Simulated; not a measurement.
# BaNi2P2 (I4/mmm): electron–phonon coupling and resistivity

Aim: how strongly do electrons couple to phonons in BaNi2P2 (I4/mmm), and what resistivity does that give?

Calculated with an electronic-structure code; DFT PBEsol, scalar-relativistic, plane waves, PAW.

**1. Starting point**

It takes space group I4/mmm (No. 139, tetragonal). Conventional cell: a = 3.909 Å, b = 3.909 Å, c = 12.082 Å, α = 90.00°, β = 90.00°, γ = 90.00°. Nearest to Ba lie 10 P at 3.38 to 4.10 Å and 8 Ni at 3.60 Å and 4 Ba at 3.91 Å. Nearest to Ni lie 4 P at 2.23 Å and 4 Ni at 2.76 Å and 4 Ba at 3.60 Å. Nearest to P lie 4 Ni at 2.23 Å and 5 Ba at 3.38 to 4.10 Å and 9 P at 3.51 to 3.91 Å. Farther neighbours are not listed.

**2. Relaxing cell and atoms**

Lattice constant and positions set the bands and the force constants, so the cell is relaxed first.

Contents of input.yaml:

```yaml
crystal:
  lattice:
    - [-1.9547469421, 1.9547469421, 6.041130156]
    - [1.9547469421, -1.9547469421, 6.041130156]
    - [1.9547469421, 1.9547469421, -6.041130156]
  atoms:
    - { symbol: Ba, position: [0.0, 0.0, 0.0] }
    - { symbol: Ni, position: [0.75, 0.25, 0.5] }
    - { symbol: Ni, position: [0.25, 0.75, 0.5] }
    - { symbol: P, position: [0.66077013, 0.66077013, 0.0] }
    - { symbol: P, position: [0.33922987, 0.33922987, 0.0] }
kpoints:
  mp_grid: { grid: [10, 10, 10] }
hamiltonian:
  xc: pbesol
scf:
  occupations: { method: gaussian, width: 0.1 }
output:
  forces: true
  stress: true
  eigenvalues: true
relax:
  adjacent_minimum: "off"
  f_tol: 0.005
  max_steps: 80
  cell: { stress_tol: 0.05 }
```

Started as:

```console
dft run input.yaml --threads 16 --pin off --max-ram 61440MiB --backend cuda --events-out ev --progress --plain --runs-dir out
```

Numbers of over 12 decimals in the logs are rounded to 6 here.

The log of the run:

```text
basis.fft_grid_basis auto: the FFT boxes are laid along the combinations [[1, 0, 1], [0, 1, 1], [0, 0, 1]] of the cell's own vectors, 3.909, 3.909 and 6.644 Å long. The dense box has 27×27×45 points. Along the cell's own vectors, as sized, it would have 45×45×45, 2.78 times as many. Of the 16 symmetry operations that the crystal satisfies within crystal.symmetry.tolerance (time reversal apart; of a slab, those that k [...]
Engine: dft, aarch64-unknown-linux-gnu
Pseudopotentials: kind: paw
Pseudopotential: Ba, paw, valence charge 10, recommended cutoff 420 eV (normal), Ba.paw
Pseudopotential: Ni, paw, valence charge 18, recommended cutoff 420 eV (normal), Ni.paw
Pseudopotential: P, paw, valence charge 5, recommended cutoff 420 eV (normal), P.paw
Functional definition: PBEsol
  exchange = pbesol_x
  correlation = pbesol_c
[...]
Crystal: 5 atoms, lattice volume = 92.333 Å³
Basis set: ecut = 420 eV, 1801 PW (Γ), FFT grids on a1+a3, a2+a3, a3, exchange–correlation on 54×54×90 points (8 copies of the dense FFT grid, shifted against one another)
Bands: 34, of which v1, the nominal top of the filled ones, is band 28 counted from 1 (27 counted from 0)
Symmetry: 16 space group operations
Space group: I4/mmm (ITA 139), of the structure as read, at distance tolerance 4.5e-5 Å
k-points: 102 of 1000
Non-local potential: Ba, projectors of the file, l = 0: 3, l = 1: 2, l = 2: 2, l = 3: 2
Non-local potential: Ni, projectors of the file, l = 0: 3, l = 1: 2, l = 2: 3, l = 3: 1
Non-local potential: P, projectors of the file, l = 0: 2, l = 1: 2, l = 2: 2
PAW form: soft (Blöchl's): semilocal exchange-correlation on the pseudo side does not see the compensation charge
PAW frozen core: Ba, regenerated for the run's functional, and the local potential with it (the file was generated under x = pbe(κ = 0.804, μ = 0.219515), c = pbe(β = 0.066725))
PAW frozen core: Ni, regenerated for the run's functional, and the local potential with it (the file was generated under x = pbe(κ = 0.804, μ = 0.219515), c = pbe(β = 0.066725))
PAW frozen core: P, regenerated for the run's functional, and the local potential with it (the file was generated under x = pbe(κ = 0.804, μ = 0.219515), c = pbe(β = 0.066725))
PAW one-centre angular grid: Ba, 194 points (default); XC on 64 Gauss nodes
PAW one-centre angular grid: Ni, 590 points (default); XC on 64 Gauss nodes
PAW one-centre angular grid: P, 110 points (default); XC on 64 Gauss nodes
Initial density: superposition of atomic densities (neutral atoms: chi_scale 0, normalization atom), corrected by the library's trained network
Initial wavefunctions: pseudopotential atomic-orbital guess
[...]
Functional: x = pbesol(κ = 0.804, μ = 0.123457), c = pbesol(β = 0.046)
SCF iter   1: F=—  HF=-18956.903932 eV  |F-HF|=—  |Δ(HF+E_count)|=         —  Δρ=1.21e-2  dr2=7.87e-2  ethr=1.77e-3  ⟨swp⟩=8.6  Hψ=17663  notcnv=0
preconditioner: auto → Kerker (q_TF=auto, 2.510 Å⁻¹)  [metal: Δε(μ)=0.011 eV  Ē_g=7.911 eV  σ=0.100 eV  W_gap=0.06  n_scr=32 (ndim 8)  ℏωp=23.8 eV  f_vac=0.000  D(μ)=3.48/eV (n_scr^D=32)]
SCF iter   2: F=—  HF=-18956.891190 eV  |F-HF|=—  |Δ(HF+E_count)|=   1.27e-2  Δρ=2.46e-3  dr2=4.79e-3  ethr=1.41e-4  ⟨swp⟩=2.0  Hψ=7673  notcnv=0
[...]
SCF iter   8: F=-18956.890244 eV  HF=-18956.890244 eV  |F-HF|=2.06e-8  |Δ(HF+E_count)|=   1.73e-8  Δρ=3.79e-6  dr2=2.62e-8  ethr=1.79e-10  ⟨swp⟩=7.2  Hψ=19284  notcnv=0
SCF 1 converged in 8 iterations: F = -18956.890244 eV  dr2 = 2.62e-8
  greatest PAW one-centre occupation: 1.001 electrons in one spin orbital (limit 2), on the Ni atom at site 1 (counted from 0), in its partial waves of l = 1
relax step   1: F+E_penalty+E_count = -18956.89024378 eV  Δ(F+E_penalty+E_count) = +0.000e0 eV  max|allowed force component| = 1.202e-1 eV/Å  Δτ_max = 0.0000 Å  P = -3.021 GPa  Ω = 92.333 Å³  (8 SCF iters, dr2 threshold 1.00e-7 eV, accepted)
[...]
relax step   2: F+E_penalty+E_count = -18956.93099102 eV  Δ(F+E_penalty+E_count) = -4.075e-2 eV  max|allowed force component| = 1.250e-1 eV/Å  Δτ_max = 0.0619 Å  P = +0.426 GPa  Ω = 87.425 Å³  energy of the carried Pulay correction = +9.081e-4 eV  (7 SCF iters, dr2 threshold 5.00e-7 eV, accepted)
[...]
relax step   3: F+E_penalty+E_count = -18956.93682807 eV  Δ(F+E_penalty+E_count) = -5.837e-3 eV  max|allowed force component| = 4.337e-3 eV/Å  Δτ_max = 0.0178 Å  P = -0.238 GPa  Ω = 88.481 Å³  energy of the carried Pulay correction = +7.085e-4 eV  (6 SCF iters, dr2 threshold 5.00e-7 eV, accepted)
[...]
relax step   4: F+E_penalty+E_count = -18956.93739476 eV  Δ(F+E_penalty+E_count) = -5.667e-4 eV  max|allowed force component| = 1.831e-2 eV/Å  Δτ_max = 0.0001 Å  P = -0.065 GPa  Ω = 88.364 Å³  energy of the carried Pulay correction = +7.304e-4 eV  (6 SCF iters, dr2 threshold 3.62e-7 eV, accepted)
[...]
relax step   5: F+E_penalty+E_count = -18956.93781572 eV  Δ(F+E_penalty+E_count) = -4.210e-4 eV  max|allowed force component| = 1.350e-2 eV/Å  Δτ_max = 0.0034 Å  P = +0.041 GPa  Ω = 88.228 Å³  energy of the carried Pulay correction = +7.560e-4 eV  (7 SCF iters, dr2 threshold 5.38e-8 eV, accepted)
[...]
relax step   6: F+E_penalty+E_count = -18956.93784372 eV  Δ(F+E_penalty+E_count) = -2.800e-5 eV  max|allowed force component| = 3.739e-3 eV/Å  Δτ_max = 0.0019 Å  P = -0.018 GPa  Ω = 88.234 Å³  energy of the carried Pulay correction = +7.549e-4 eV  (6 SCF iters, dr2 threshold 1.14e-8 eV, accepted)
[...]
SCF 7 converged in 6 iterations: F = -18956.937154 eV  dr2 = 2.81e-11
relax step   7: F+E_penalty+E_count = -18956.93715442 eV  Δ(F+E_penalty+E_count) = +6.893e-4 eV  max|allowed force component| = 3.512e-3 eV/Å  Δτ_max = 0.0000 Å  P = -0.019 GPa  Ω = 88.234 Å³  stress off target by 2.19e-2 GPa  SCF on the basis re-selected at this cell (its energy is not comparable with the rows above)  (6 SCF iters)
basis re-selected at this cell: Δ(F+E_penalty+E_count) = +6.893e-4 eV, ΔP = -0.001 GPa vs the last step (what re-selecting the basis moved, of the pressure what is left beyond the Pulay correction that the steps carried, after the strain that the cell walked since its last selection, with what the two solves' SCF thresholds leave and, on support functions, any second-order correction that the steps lacked; it is no m [...]
SCF converged after 6 iterations
Free energy (F): -18956.937154 eV
Harris-Foulkes:  -18956.937154 eV  (|F-HF|=2.55e-11)
Internal energy: -18956.919967 eV  (E = F + TS)
E sigma→0 (E₀):  -18956.928561 eV
Entropy (-TS):   -0.017187 eV (-3.437 meV/atom)
Fermi energy:    12.275689 eV
--- Per-component energies (eV) ---
  E_band       = -749.467299
  E_kinetic    = 884.012506
  E_local      = -11564.228525  (includes V_loc(G=0)·N_el)
  E_nonlocal   = 1400.343553
  E_hartree    = 5057.350640
  E_xc         = -462.192680
  E_vxc        = -481.488669  (∫ρ·V_xc dr)
  E_paw        = -9440.574641  (= ΣΔE_a)
  E_vpaw       = -1102.808920  (= ΣTr[D̂ρ^β])
  E_aug_tail   = 0.000984  (compensation charges beyond the density's cutoff)
  E_ewald      = -4832.270007
  E_core_change = 0.638203  (= ΣΔE_core)
  E_smearing   = -0.017187  (= −TS)
  E_closure    = 0.000000  (closes the sum)
  Σ components = -18956.937154   (vs F -18956.937154, Δ=0.00e0)
--- Forces (eV/Å), atoms counted from 1 ---
  atom   1  Ba     0.00000000     0.00000000     0.00000000
  atom   2  Ni     0.00000000    -0.00000000     0.00000000
  atom   3  Ni    -0.00000000    -0.00000000    -0.00000000
  atom   4  P     -0.00000000     0.00000000     0.00351180
  atom   5  P     -0.00000000     0.00000000    -0.00351180
  max |Σ_I F_I| component: 6.51e-19 eV/Å
--- Stress (GPa, compression-positive) ---
       -0.021906      -0.000000      -0.000000
       -0.000000      -0.021906       0.000000
       -0.000000      -0.000000      -0.013824
  P = ⅓ Tr σ = -0.0192 GPa (-0.192 kbar)
--- Band table (eV; the first three rows and the last of 102) ---
  k-point 0: bands = [... 24 lower, 10.9149, 10.9149, 11.2279, 12.6199, 14.1636, 14.1636, 14.8371, 15.3042, ... 2 higher]
  k-point 1: bands = [... 24 lower, 10.6250, 10.7803, 11.4167, 12.6124, 13.4880, 14.4492, 14.5191, 16.0105, ... 2 higher]
  k-point 2: bands = [... 24 lower, 10.4689, 10.4952, 11.5037, 12.4455, 12.7679, 13.9773, 15.3083, 15.9871, ... 2 higher]
  k-point 101: bands = [... 24 lower, 11.1137, 11.2279, 11.5910, 11.6856, 12.9550, 13.9496, 13.9496, 14.9751, ... 2 higher]
--- Relaxed structure (6 steps of the walk, 6 accepted, 1 SCFs on fresh bases) ---
  F+E_penalty+E_count = -18956.93715442 eV   max|allowed force component| = 3.512e-3 eV/Å   (the final SCF, on the basis selected at the relaxed cell)
  cell:  # Å, volume = 88.2342 Å³
    - [-1.927519, 1.927519, 5.937170]
    - [1.927519, -1.927519, 5.937170]
    - [1.927519, 1.927519, -5.937170]
  atoms:
    - { symbol: Ba, position: [0, 0, 0] }
    - { symbol: Ni, position: [0.75, 0.250000, 0.500000] }
    - { symbol: Ni, position: [0.250000, 0.75, 0.500000] }
    - { symbol: P, position: [0.656674, 0.656674, 0] }
    - { symbol: P, position: [0.343326, 0.343326, 0] }
```

It took 6.2 s on 1 × NVIDIA GB200 with 16 threads of Arm Neoverse V2, shared host; peak memory 1.2 GiB; 22 s of CPU time.

This run has no spin polarisation, although Ni can carry a moment.

The steps of the relaxation:

```csv
step,energy less that of the first step (eV),largest force component (eV/Å),pressure (GPa),volume (Å³)
1,0.0000,0.1202,-3.02,92.33
2,-0.0407,0.1250,0.43,87.42
3,-0.0466,0.0043,-0.24,88.48
4,-0.0472,0.0183,-0.07,88.36
5,-0.0476,0.0135,0.04,88.23
6,-0.0476,0.0037,-0.02,88.23
7*,-0.0469,0.0035,-0.02,88.23
```

Relaxation steps marked * repeat the geometry before them on a plane-wave basis chosen anew for their cell, so energy and pressure can jump there.

The run keeps the 16 symmetry operations that it works with, so distortions that break them were not tested.

```csv
"conventional cell, symmetrised",before,after,change
a (Å),3.909,3.855,-1.4 %
b (Å),3.909,3.855,-1.4 %
c (Å),12.082,11.874,-1.7 %
volume (Å³/atom),18.47,17.65,-4.4 %
```

The atoms that moved most (Å, as changes of fractional coordinates times the final cell):

```csv
atom,dx,dy,dz,length
P5,0.000,0.000,0.049,0.049
P4,0.000,0.000,-0.049,0.049
```

The relaxed structure:

```cif
data_structure
_symmetry_space_group_name_H-M 'P 1'
_symmetry_Int_Tables_number 1
_cell_length_a 6.5330
_cell_length_b 6.5330
_cell_length_c 6.5330
_cell_angle_alpha 145.680
_cell_angle_beta 145.680
_cell_angle_gamma 49.322
_cell_volume 88.23
loop_
_atom_site_label
_atom_site_type_symbol
_atom_site_fract_x
_atom_site_fract_y
_atom_site_fract_z
_atom_site_occupancy
Ba1 Ba 0.00000 0.00000 0.00000 1
Ni2 Ni 0.75000 0.25000 0.50000 1
Ni3 Ni 0.25000 0.75000 0.50000 1
P4 P 0.65667 0.65667 0.00000 1
P5 P 0.34333 0.34333 0.00000 1
```

This step gave:

```
pressure          : -0.01921 GPa
volume per atom   : 17.65 Å³
metallic on mesh  : yes
gap on the k-mesh : 0 eV
```

The largest force is now 0.0035 eV/Å and the largest stress component 0.022 GPa.

**3. Tight relaxation**

Phonons are second derivatives about the minimum, so the remaining forces must be small: the thresholds are tightened.

Contents of input.yaml:

```yaml
crystal:
  lattice:
    - [-1.9275187023, 1.9275187023, 5.9371704356]
    - [1.9275187023, -1.9275187023, 5.9371704356]
    - [1.9275187023, 1.9275187023, -5.9371704356]
  atoms:
    - { symbol: Ba, position: [0.0, 0.0, 0.0] }
    - { symbol: Ni, position: [0.75, 0.25, 0.5] }
    - { symbol: Ni, position: [0.25, 0.75, 0.5] }
    - { symbol: P, position: [0.6566738541, 0.6566738541, 0.0] }
    - { symbol: P, position: [0.3433261459, 0.3433261459, 0.0] }
kpoints:
  mp_grid: { grid: [12, 12, 12] }
hamiltonian:
  xc: pbesol
scf:
  occupations: { method: methfessel_paxton, width: 0.2 }
output:
  forces: true
  stress: true
  eigenvalues: true
relax:
  adjacent_minimum: "off"
  f_tol: 0.001
  max_steps: 60
  cell: { stress_tol: 0.01 }
```

The log of the run:

```text
[the first part of the log is left out]
  E_core_change = 0.638203  (= ΣΔE_core)
  E_smearing   = 0.001712  (= −TS)
  E_closure    = 0.000000  (closes the sum)
  Σ components = -18956.926261   (vs F -18956.926261, Δ=0.00e0)
--- Forces (eV/Å), atoms counted from 1 ---
  atom   1  Ba     0.00000000    -0.00000000    -0.00000000
  atom   2  Ni     0.00000000    -0.00000000     0.00000000
  atom   3  Ni    -0.00000000    -0.00000000    -0.00000000
  atom   4  P      0.00000000    -0.00000000    -0.00079642
[...]
P = ⅓ Tr σ = -0.0017 GPa (-0.017 kbar)
--- Band table (eV; the first three rows and the last of 163) ---
[...]
--- Relaxed structure (4 steps of the walk, 4 accepted, 1 SCFs on fresh bases) ---
[...]
cell:  # Å, volume = 88.2514 Å³
    - [-1.928759, 1.928759, 5.930697]
    - [1.928759, -1.928759, 5.930697]
    - [1.928759, 1.928759, -5.930697]
  atoms:
    - { symbol: Ba, position: [0, 0, 0] }
    - { symbol: Ni, position: [0.75, 0.250000, 0.5] }
    - { symbol: Ni, position: [0.250000, 0.75, 0.5] }
    - { symbol: P, position: [0.656853, 0.656853, 0] }
    - { symbol: P, position: [0.343147, 0.343147, 0] }
```

The job ended after 5.6 s (1 × NVIDIA GB200 with 16 threads; peak memory 1.2 GiB; 24 s of CPU time).

Relaxation path:

```csv
step,energy less that of the first step (eV),largest force component (eV/Å),pressure (GPa),volume (Å³)
1,0.0000,0.0168,-0.03,88.23
2,0.0000,0.0085,-0.03,88.25
3,-0.0001,0.0007,0.02,88.23
4,0.0000,0.0008,0.00,88.25
5,-0.0001,0.0008,0.00,88.25
```

The log counts 1 steps on a newly chosen plane-wave basis, not all of them marked here; energy and pressure can jump at such steps.

```csv
"conventional cell, symmetrised",before,after,change
a (Å),3.855,3.858,+0.1 %
b (Å),3.855,3.858,+0.1 %
c (Å),11.874,11.861,-0.1 %
volume (Å³/atom),17.65,17.65,+0.0 %
```

Final coordinates:

```xyz
5
Lattice="-1.9288 1.9288 5.9307 1.9288 -1.9288 5.9307 1.9288 1.9288 -5.9307" Properties=species:S:1:pos:R:3 pbc="T T T"
Ba    0.0000    0.0000    0.0000
Ni    0.0000    1.9288    2.9653
Ni    1.9288    0.0000    2.9653
P     0.0000    0.0000    7.7912
P     0.0000    0.0000    4.0702
```

This step gave:

```
pressure : -0.001716 GPa
```

The largest force is now 8.0e-4 eV/Å and the largest stress component 0.0059 GPa, small enough for phonons.

(Continued in part 2 of 3.)

[Logs are printed without paths, hosts, clocks, repeated set-up lines and the standing remarks that a program may print on its own settings, such as how far it seeks lower states.]

[Hosts, paths, dates, database ids (printed as entryN), source tags and the programs' standing remarks are cut or masked in the printed files.]
